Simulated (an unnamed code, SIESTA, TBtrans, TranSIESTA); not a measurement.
# Transport through 2 layers of graphene between Cu(111) leads, 3.35 Å off each face (relaxed at zero bias, lead layers held), part 2 of 6

A study of how the conductance of 2 layers of graphene between Cu(111) leads, 3.35 Å off each face (relaxed at zero bias, lead layers held) changes with the level of theory. The current runs along the third cell vector; the first and last atoms are layers of the leads.

SIESTA 5.4.2, the unnamed code, TranSIESTA 5.4.2 and TBtrans 5.4.2; PBE, numerical atomic orbitals (DZP), PseudoDojo norm-conserving files converted to PSML; other levels are named step by step (the session's first sound run).

So far. Step 2 (Relaxation with the leads held): The path lists 11 of the run's 12 geometries; the energy of the last one is missing from the table. From the first geometry to the last the energy changes by -0.0318 eV.

In doubt: a PseudoDojo file used here is known to give poor structures and forces (step 4), which bears on pressures, cells, forces and phonons.

### Step 3. The same cell by plane waves

This step: PBE, plane waves with PAW; transmission by layers (unnamed code).

Plane waves have no basis tied to the atoms, so this run checks the orbital bases from outside. It uses PAW potentials and a periodic cell whose end atoms stand for the leads. Level: PBE, plane waves with PAW; transmission by layers.

Input file input.yaml:

```yaml
crystal:
  lattice:
    - [2.5738686835, 0.0, 0.0]
    - [1.2869343418, 2.2290356659, 0.0]
    - [0.0, 0.0, 37.3502147381]
  atoms:
    - { symbol: Cu, position: [0.0, 0.0, 0.0281330913] }
    - { symbol: Cu, position: [0.3333331756, 0.3333333833, 0.0843993006] }
    - { symbol: Cu, position: [0.6666667398, 0.6666667668, 0.1406655099] }
    - { symbol: Cu, position: [-1.37813e-05, -1.0201e-06, 0.1970618715] }
    - { symbol: Cu, position: [0.3333136977, 0.3333084858, 0.2524694268] }
    - { symbol: Cu, position: [0.6663375919, 0.6663396358, 0.3074502747] }
    - { symbol: C, position: [0.6666638398, 0.6666578405, 0.3970473243] }
    - { symbol: C, position: [-3.3844e-06, -9.5678e-06, 0.39697115] }
    - { symbol: C, position: [0.3333372166, 0.3333376506, 0.4902848179] }
    - { symbol: C, position: [0.6666706284, 0.6666713985, 0.4903055377] }
    - { symbol: Cu, position: [0.3329256788, 0.3329216898, 0.5800962406] }
    - { symbol: Cu, position: [0.6667658891, 0.6667598559, 0.6349117988] }
    - { symbol: Cu, position: [0.000483341, 0.0004774078, 0.6901659424] }
    - { symbol: Cu, position: [0.3333941274, 0.3337379189, 0.7462473027] }
    - { symbol: Cu, position: [0.6666702599, 0.6666643045, 0.8028107041] }
    - { symbol: Cu, position: [0.0, 0.0, 0.8593344705] }
    - { symbol: Cu, position: [0.3333331756, 0.3333333833, 0.9156006798] }
    - { symbol: Cu, position: [0.6666667398, 0.6666667668, 0.9718668892] }
kpoints:
  mp_grid: { grid: [10, 10, 1] }
hamiltonian:
  xc: pbe
scf:
  occupations: { method: fermi_dirac, width: 0.05 }
output:
  transmission: { leads: [[0, 3]], e_range: [-1.0, 1.0], de: 0.04, kmesh: [20, 20] }
  write_potential: true
  write_density: true
  volumetric_format: npy
```

Launch:

```sh
$ dft run input.yaml --threads 8 --pin off --max-ram 16384MiB --backend cpu --events-out ev --progress --plain --runs-dir out
```

Numbers of over 12 decimals in the logs are rounded to 6 here.

What it wrote:

```text
Engine: dft, x86_64-unknown-linux-gnu
Pseudopotentials: kind: paw
Pseudopotential: Cu, paw, valence charge 19, recommended cutoff 420 eV (normal), Cu.paw
Pseudopotential: C, paw, valence charge 4, recommended cutoff 420 eV (normal), C.paw
Functional definition: PBE
  parameter kappa = 0.804
  parameter beta = 0.066725
  exchange = pbe_x(kappa = kappa, mu = beta*pi^2/3)
  correlation = pbe_c(beta = beta)
Crystal: 18 atoms, lattice volume = 214.287 Å³
Basis set: ecut = 420 eV, 4271 PW (Γ)
Bands: 170, of which v1, the nominal top of the filled ones, is band 141 counted from 1 (140 counted from 0)
Symmetry: 1 space group operations
Space group: P1 (ITA 1), of the structure as read, at distance tolerance 6.0e-5 Å
k-points: 52 of 100 (time reversal used)
Non-local potential: Cu, projectors of the file, l = 0: 3, l = 1: 2, l = 2: 3, l = 3: 1
Non-local potential: C, projectors of the file, l = 0: 2, l = 1: 2, l = 2: 1
PAW form: soft (Blöchl's): semilocal exchange-correlation on the pseudo side does not see the compensation charge
PAW one-centre angular grid: Cu, 590 points (default); XC on 64 Gauss nodes
PAW one-centre angular grid: C, 110 points (default); XC on 64 Gauss nodes
Initial density: superposition of atomic densities (neutral atoms: chi_scale 0, normalization atom), corrected by the library's trained network
Initial wavefunctions: pseudopotential atomic-orbital guess
Functional: x = pbe(κ = 0.804, μ = 0.219515), c = pbe(β = 0.066725)
SCF iter   1: F=—  HF=-93754.700775 eV  |F-HF|=—  |Δ(HF+E_count)|=         —  Δρ=3.23e-3  dr2=9.77e-2  ethr=1.77e-3  ⟨swp⟩=4.7  Hψ=26173  notcnv=0  defer=673
preconditioner: auto → LDOS  [metal: Δε(μ)=0.106 eV  Ē_g=9.845 eV  σ=0.050 eV  W_gap=0.43  n_scr=62 (ndim 8)  ℏωp=33.1 eV  f_vac=0.075  D(μ)=4.32/eV (n_scr^D=22)  β→1.0]
SCF iter   2: F=—  HF=-93754.700246 eV  |F-HF|=—  |Δ(HF+E_count)|=   5.28e-4  Δρ=2.54e-3  dr2=1.12e-1  ethr=3.46e-5  ⟨swp⟩=2.0  Hψ=14834  notcnv=0  defer=888
SCF iter   3: F=—  HF=-93754.696375 eV  |F-HF|=—  |Δ(HF+E_count)|=   3.87e-3  Δρ=1.67e-3  dr2=1.03e-2  ethr=3.46e-5  ⟨swp⟩=2.0  Hψ=12405  notcnv=0  defer=888
SCF iter   4: F=—  HF=-93754.695811 eV  |F-HF|=—  |Δ(HF+E_count)|=   5.64e-4  Δρ=9.78e-4  dr2=6.97e-3  ethr=3.64e-6  ⟨swp⟩=2.0  Hψ=12864  notcnv=0  defer=839
SCF iter   5: F=—  HF=-93754.695434 eV  |F-HF|=—  |Δ(HF+E_count)|=   3.77e-4  Δρ=1.63e-4  dr2=1.22e-3  ethr=2.47e-6  ⟨swp⟩=1.2  Hψ=7941  notcnv=0  defer=839
SCF iter   6: F=—  HF=-93754.695393 eV  |F-HF|=—  |Δ(HF+E_count)|=   4.09e-5  Δρ=1.84e-4  dr2=5.53e-5  ethr=4.32e-7  ⟨swp⟩=1.1  Hψ=7967  notcnv=0  defer=839
SCF iter   7: F=—  HF=-93754.695076 eV  |F-HF|=—  |Δ(HF+E_count)|=   3.18e-4  Δρ=4.73e-5  dr2=6.34e-5  ethr=1.96e-8  ⟨swp⟩=2.0  Hψ=14394  notcnv=0  defer=839
SCF iter   8: F=—  HF=-93754.695074 eV  |F-HF|=—  |Δ(HF+E_count)|=   1.93e-6  Δρ=1.51e-5  dr2=4.04e-6  ethr=1.96e-8  ⟨swp⟩=1.1  Hψ=7825  notcnv=0  defer=839
SCF iter   9: F=—  HF=-93754.695074 eV  |F-HF|=—  |Δ(HF+E_count)|=   6.12e-8  Δρ=8.54e-6  dr2=1.26e-7  ethr=1.43e-9  ⟨swp⟩=1.6  Hψ=8227  notcnv=0  defer=839
SCF iter  10: F=-93754.695074 eV  HF=-93754.695074 eV  |F-HF|=2.73e-8  |Δ(HF+E_count)|=   1.57e-9  Δρ=3.65e-6  dr2=4.07e-8  ethr=3.55e-11  ⟨swp⟩=8.6  Hψ=31184  notcnv=0
SCF 1 converged in 10 iterations: F = -93754.695074 eV  dr2 = 4.07e-8
  greatest PAW one-centre occupation: 1.000 electrons in one spin orbital (limit 2), on the Cu atom at site 5 (counted from 0), in its partial waves of l = 0
transmission: 977 of 9696 steps passed
transmission: 1946 of 9696 steps passed
[...]
transmission: 9696 of 9696 steps passed
SCF converged after 10 iterations
Free energy (F): -93754.695074 eV
Harris-Foulkes:  -93754.695074 eV  (|F-HF|=2.73e-8)
Internal energy: -93754.655354 eV  (E = F + TS)
E sigma→0 (E₀):  -93754.675214 eV
Entropy (-TS):   -0.039720 eV (-2.207 meV/atom)
Fermi energy:    13.923618 eV
--- Per-component energies (eV) ---
  E_band       = -5686.992112
  E_kinetic    = 4544.651751
  E_local      = -249077.600914  (includes V_loc(G=0)·N_el)
  E_nonlocal   = 5569.992909
  E_hartree    = 120742.438947
  E_xc         = -1438.219185
  E_vxc        = -1845.609417  (∫ρ·V_xc dr)
  E_paw        = -23682.751425  (= ΣΔE_a)
  E_vpaw       = -6363.392532  (= ΣTr[D̂ρ^β])
  E_aug_tail   = 0.003558  (compensation charges beyond the density's cutoff)
  E_ewald      = 49586.829006
  E_smearing   = -0.039720  (= −TS)
  E_closure    = -0.000000  (closes the sum)
  Σ components = -93754.695074   (vs F -93754.695074, Δ=0.00e0)
--- Band table (eV; the first three rows and the last of 52) ---
  k-point 0: bands = [... 137 lower, 12.1482, 12.2357, 12.2357, 12.3060, 12.3063, 12.3463, 12.3465, 12.3652, ... 25 higher]
  k-point 1: bands = [... 137 lower, 12.1556, 12.2431, 12.2541, 12.3138, 12.3546, 12.3742, 12.4497, 12.7034, ... 25 higher]
  k-point 2: bands = [... 137 lower, 12.2577, 12.3307, 12.3736, 12.3951, 12.4018, 12.6976, 13.0660, 13.5278, ... 25 higher]
  k-point 51: bands = [... 137 lower, 14.0878, 14.3508, 14.5874, 14.6705, 14.8593, 14.8886, 15.0463, 15.1030, ... 25 higher]
--- Transmission ---
  basis      : 55 plane waves across, 48 finite elements along
  points     : 202, standing for a mesh of 20 x 20
  energies   : 51 from -1.000000 to 1.000000 eV about the Fermi level, 0.040000 eV apart; the leads are filled to 0.000000 eV, and channels, transmission and decay are at 0.000000 eV
  crystal 0  : Cu3, at the sites [0, 3], period 6.3059 Å, over 16.82 Å; its Hamiltonian steps by up to 1070.4 meV: too much for a lead, lay more layers or, if its atoms are ordered, name the step of that order
    offset         : up to 0.0791 Å between an atom of the period and one for which it stands
    channels       : 8.025000e-1 a spin
    conductance    : none, the energies end too early or step too widely for 300 K: set another output.transmission.e_range or a lower de, or, where they end at an eighth of basis.ecutwfc, a higher one
    slowest decay  : 0.0551 /Å at (0.0500, 0.1000)
  junction   : crystal 0 to crystal 0, 5.61 to 36.65 Å
    transmission   : 7.952710e-4 a spin
    conductance    : none, the energies end too early or step too widely for 300 K: set another output.transmission.e_range or a lower de, or, where they end at an eighth of basis.ecutwfc, a higher one
```

Elapsed: 2.3 min, on 8 threads of Intel Xeon Platinum 8488C (Sapphire Rapids), shared host; peak memory 2.5 GiB.

Numbers from this step:

- free energy: -93754.6951 eV
- transmission at the Fermi level: 7.95e-4

One spin. The transmission by energy, zero at the Fermi level:

energy (eV), log10 transmission and a bar from the least value:
```
   -1.000       -3.2 
   -0.920       -3.2 
   -0.800       -3.2 
   -0.720       -3.2 
   -0.600       -3.2 #
   -0.520       -3.2 #
   -0.440       -3.2 #
   -0.320       -3.1 #
   -0.240       -3.1 #
   -0.160       -3.1 #
   -0.040       -3.1 #
    0.000       -3.1 ##
    0.040       -3.1 ##
    0.160       -3.1 ##
    0.240       -3.0 ###
    0.320       -3.0 ####
    0.440       -2.8 ######
    0.520       -2.6 ########
    0.600       -2.3 #############
    0.720       -1.3 ##########################
    0.800       -1.1 #############################
    0.880       -1.1 ##############################
    0.920       -1.1 ##############################
    1.000       -1.3 ###########################
```

One spin. Open channels of the lead against energy, zero at the Fermi level:

energy (eV), open channels of the lead and a bar from the least value:
```
   -1.000      0.618 
   -0.960      0.623 #
   -0.880      0.652 ####
   -0.840      0.682 #######
   -0.800      0.682 #######
   -0.720      0.713 ###########
   -0.680      0.713 ###########
   -0.640      0.713 ###########
   -0.560      0.698 #########
   -0.520      0.698 #########
   -0.440      0.728 #############
   -0.400      0.728 #############
   -0.360      0.757 ################
   -0.280      0.787 ####################
   -0.240      0.772 ##################
   -0.200      0.802 #####################
   -0.120      0.802 #####################
   -0.080      0.802 #####################
   -0.040      0.802 #####################
    0.000      0.802 #####################
    0.040      0.802 #####################
    0.080      0.787 ####################
    0.120      0.802 #####################
    0.200      0.787 ####################
    0.240      0.787 ####################
    0.280      0.787 ####################
    0.360      0.787 ####################
    0.400      0.818 #######################
    0.440      0.818 #######################
    0.520      0.877 ##############################
    0.560      0.877 ##############################
    0.640      0.848 ###########################
    0.680      0.848 ###########################
    0.720      0.848 ###########################
    0.800      0.848 ###########################
    0.840      0.848 ###########################
    0.880      0.848 ###########################
    0.960      0.833 #########################
    1.000      0.802 #####################
```

The transmission at the Fermi level is 8.0e-4.

### Step 4. One principal layer of the lead

This step: PBE, numerical atomic orbitals (DZP), PseudoDojo norm-conserving files converted to PSML; periodic bulk run (SIESTA 5.4.2).

System of this step: principal layer of the lead. The structure is cubic, space group Fm-3m (No. 225). Conventional cell: a = 3.640 Å, b = 3.640 Å, c = 3.640 Å, α = 90.00°, β = 90.00°, γ = 90.00°. Cu has 12 Cu at 2.57 Å nearest.

First the electrode alone: a periodic run of one principal layer, saved for the self-energies. Its Fermi level is the reference for all that follows.

Input file ELEC.fdf:

```
SystemLabel ELEC
NumberOfAtoms 3
NumberOfSpecies 2
%block ChemicalSpeciesLabel
  1 29 Cu
  2 6 C
%endblock ChemicalSpeciesLabel
LatticeConstant 1.0 Ang
%block LatticeVectors
  2.573869 0.000000 0.000000
  1.286934 2.229036 0.000000
  0.000000 0.000000 6.304665
%endblock LatticeVectors
AtomicCoordinatesFormat Ang
%block AtomicCoordinatesAndAtomicSpecies
  0.000000 0.000000 1.050777 1
  1.286934 0.743012 3.152332 1
  2.573869 1.486024 5.253887 1
%endblock AtomicCoordinatesAndAtomicSpecies
XC.Functional GGA
XC.Authors PBE
PAO.BasisSize DZP
PAO.EnergyShift 0.01 Ry
PAO.SplitNorm 0.15
Mesh.Cutoff 300 Ry
ElectronicTemperature 300 K
Spin non-polarized
MaxSCFIterations 200
SCF.MustConverge true
SCF.DM.Tolerance 0.0001
SCF.H.Tolerance 0.001 eV
SCF.Mixer.Method Pulay
SCF.Mixer.Weight 0.05
SCF.Mixer.History 10
WriteMullikenPop 1
%block kgrid.MonkhorstPack
  10 0 0 0.0
  0 10 0 0.0
  0 0 16 0.0
%endblock kgrid.MonkhorstPack
Diag.ParallelOverK true
TS.HS.Save true
TS.DE.Save true
```

Launch:

```sh
$ OMP_NUM_THREADS=1 mpirun -n 8 siesta ELEC.fdf > dzp.lead.out
```

What it wrote:

```text
[set-up: chosen lines alone; mixer, timer, moment and ruler lines and repeats of a warning are left out throughout]
                           *  WELCOME TO SIESTA  *
reinit: Reading from file ELEC.fdf
reinit: System Label: ELEC
Semicore shell(s) with  8 electrons included in the valence for Cu
%block PAO.Basis                 # Define Basis set
# WARNING: This information might be incomplete!
Cu                    5                    # Species label, number of l-shells
 n=3   0   1                         # n, l, Nzeta
   2.152
   1.000
 n=4   0   2                         # n, l, Nzeta
   6.292      4.520
   1.000      1.000
 n=3   1   1                         # n, l, Nzeta
   2.384
   1.000
 n=4   1   1                         # n, l, Nzeta
   6.292
   1.000
 n=3   2   2                         # n, l, Nzeta
   4.057      2.474
   1.000      1.000
C                     2                    # Species label, number of l-shells
 n=2   0   2                         # n, l, Nzeta
   4.484      3.048
   1.000      1.000
 n=2   1   2 P   1                   # n, l, Nzeta, Polarization, NzetaPol
   5.436      3.692
   1.000      1.000
%endblock PAO.Basis
siesta: System type = bulk
initatomlists: Number of atoms, orbitals, and projectors:      3    57    54
redata: Spin configuration                          = none
redata: Mesh Cutoff                                 =   300.0000 Ry
redata: Max. number of SCF Iter                     =      200
Total number of electrons:    57.000000
siesta: k-grid: Number of k-points = 860
Attempting to read DM from file... Failed...
InitMesh: MESH = 24 x 24 x 72 = 41472
InitMesh: Mesh cutoff (required, used) =   300.000   320.398 Ry
[...]
iscf     Eharris(eV)        E_KS(eV)     FreeEng(eV)     dDmax    Ef(eV) dHmax(eV)
   scf:    1   -15344.131937   -15433.377579   -15433.385289  1.852031  3.752233 26.736284
   scf:    2   -15457.492675   -15445.823510   -15445.830769  0.358534  2.918923 22.424273
   scf:    3   -15483.107431   -15474.978180   -15474.980257  1.241837 -0.849146  0.224823
   scf:    4   -15474.995008   -15474.990156   -15474.992374  0.023111 -0.817094  0.262112
   scf:    5   -15474.980132   -15474.987189   -15474.989606  0.070566 -0.986134  0.273293
   scf:    6   -15474.995264   -15474.992287   -15474.994626  0.016340 -0.992355  0.074581
   scf:    7   -15474.987157   -15474.990872   -15474.993134  0.008142 -1.040005  0.177979
   scf:    8   -15474.993247   -15474.992579   -15474.994893  0.005737 -1.014231  0.011071
mix: Pulay -- inversion failed, > SVD [rank/size] 4 / 7
   scf:    9   -15474.992582   -15474.992583   -15474.994900  0.000868 -1.014512  0.002954
   scf:   10   -15474.992582   -15474.992583   -15474.994900  0.000024 -1.014362  0.002208
   scf:   11   -15474.992583   -15474.992583   -15474.994900  0.000024 -1.014256  0.002043
   scf:   12   -15474.992583   -15474.992583   -15474.994900  0.000310 -1.012719  0.000623
   scf:   13   -15474.992583   -15474.992584   -15474.994899  0.000277 -1.013174  0.003967
   scf:   14   -15474.992582   -15474.992583   -15474.994900  0.000167 -1.012782  0.000613
   scf:   15   -15474.992583   -15474.992583   -15474.994900  0.000033 -1.012716  0.000002
SCF Convergence by DM+H criterion
max |DM_out - DM_in|         :     0.0000325305
max |H_out - H_in|      (eV) :     0.0000022250
SCF cycle converged after 15 iterations
[...]
siesta: E_KS(eV) =           -15474.9926
[...]
Max    0.000018    constrained
[...]
siesta: Final energy (eV):
siesta:  Band Struct. =   -2094.296909
siesta:       Kinetic =    7095.382600
siesta:       Hartree =    4651.602925
siesta:         Edftu =       0.000000
siesta:       Eso     =       0.000000
siesta:    Ext. field =       0.000000
siesta:         Exch. =   -1806.920002
siesta:         Corr. =     -95.827488
siesta:     Bulk bias =       0.000000
siesta:   Exch.-corr. =   -1902.747491
siesta:  Ion-electron =  -16525.326271
siesta:       Ion-ion =   -8793.904346
siesta:       Ekinion =       0.000000
siesta: D3 dispersion =       0.000000
siesta:         Total =  -15474.992583
siesta:         Fermi =      -1.012716
[...]
WARNING: BASIS_ENTHALPY and BASIS_HARRIS_ENTHALPY files are deprecated. They will be removed in future releases.
[...]
Mulliken Atomic Populations:
Atom #   charge [q] valence [e]  Species
     1    -0.000000   19.000000  Cu
     2     0.000000   19.000000  Cu
     3    -0.000000   19.000000  Cu
--------------------
 Total     0.000000
[...]
Job completed
Job completed
```

Numbers from this step:

* free energy: -15474.9949 eV
* Fermi energy: -1.013 eV
* orbitals: 57
* largest coupling past the next principal layer: 0 eV

SIESTA lists orbital radii in bohr. The longest on the lead's atoms, 6.29 bohr, is 3.33 Å, so two such orbitals overlap up to 6.66 Å; the nearest atoms of layers two apart are 8.54 Å apart. The projectors of the pseudopotentials let the Hamiltonian reach a little farther than the overlap.

A principal layer may touch only the next one. The stored Hamiltonian has no element past the next layer.

(Continued in part 3 of 6.)

[Logs are printed without paths, hosts, clocks, repeated set-up lines and the standing remarks that a program may print on its own settings, such as how far it seeks lower states.]

[Hosts, paths, dates, database ids (printed as entryN), source tags and the programs' standing remarks are cut or masked in the printed files.]

[The hand estimate by Mott's formula is printed only where it lies within 25 % of the full integral.]
